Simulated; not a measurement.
# Potential energy on cooling a melt of V40P16O135 (191 atoms)

Calculated with an electronic-structure code: Kohn-Sham DFT, PBE, PAW (set soft_2), plane waves; cutoff 420 eV, Γ point, fermi-dirac smearing of 0.155 eV. A melt made by DFT dynamics from a random start is cooled at fixed volume, with the thermostat ramped from 1800 to 300 K at 1449 K/ps; the atoms lag behind it. The run is cut into twelve blocks of equal length; the table gives means over the six coldest, with energies counted from the coldest.

```
mean temperature (K)  potential energy (meV/atom)
                 564                            0
                 657                        28.05
                 781                        50.39
                 930                        67.02
                 963                            ?
                1098                        104.6
```

Task: Fit a straight line to the rows given and interpolate to the withheld row.

Worked fit:

For a solid that vibrates harmonically, the potential energy per atom rises as (3/2) k_B T, a line in u = T with slope 0.1293 meV/K.

| u = T (K) | v (meV/atom) |
| --- | --- |
| 564.337 | 0 |
| 657.407 | 28.0549 |
| 780.696 | 50.3948 |
| 930.114 | 67.0213 |
| 1097.99 | 104.573 |

With n = 5: mean u = 806.109, mean v = 50.0088, Σ(u − ū)² = 181782.83, Σ(u − ū)(v − v̄) = 33381.26. Slope b = 33381.26 / 181782.83 = 0.18363; intercept a = v̄ − b ū = -98.019.

At T = 963.5 K, v = a + b u.

Prediction at 963: 78.90 meV/atom. The run gave 89.98 meV/atom, so the fit is low by 11 meV/atom (12 % of the value).

The slope, 0.184 meV/K, is 1.4 times the harmonic value, so anharmonic motion and continued settling of the structure add to it. Over the five hottest of the twelve blocks the slope is 0.260 meV/K, larger, as in a liquid whose structure still changes with temperature. Among the rows given, the largest miss of the fit is at 930, by 5.8 meV/atom (5.5 % of the range of the table).

Limits: At this rate the structure lags behind the temperature, and block means over so few atoms scatter. Classical nuclei: no zero-point motion.

Measured cost: 15 min on 1 × NVIDIA GB200 with 32 threads of Arm Neoverse V2, shared host (dynamics of 690 steps, PBE, V40P16O135, 191 atoms, k-mesh 1×1×1, cutoff 420 eV).

[Logs are printed without paths, hosts, clocks, repeated set-up lines and the standing remarks that a program may print on its own settings, such as how far it seeks lower states.]

[Hosts, paths, dates, database ids (printed as entryN), source tags and the programs' standing remarks are cut or masked in the printed files.]
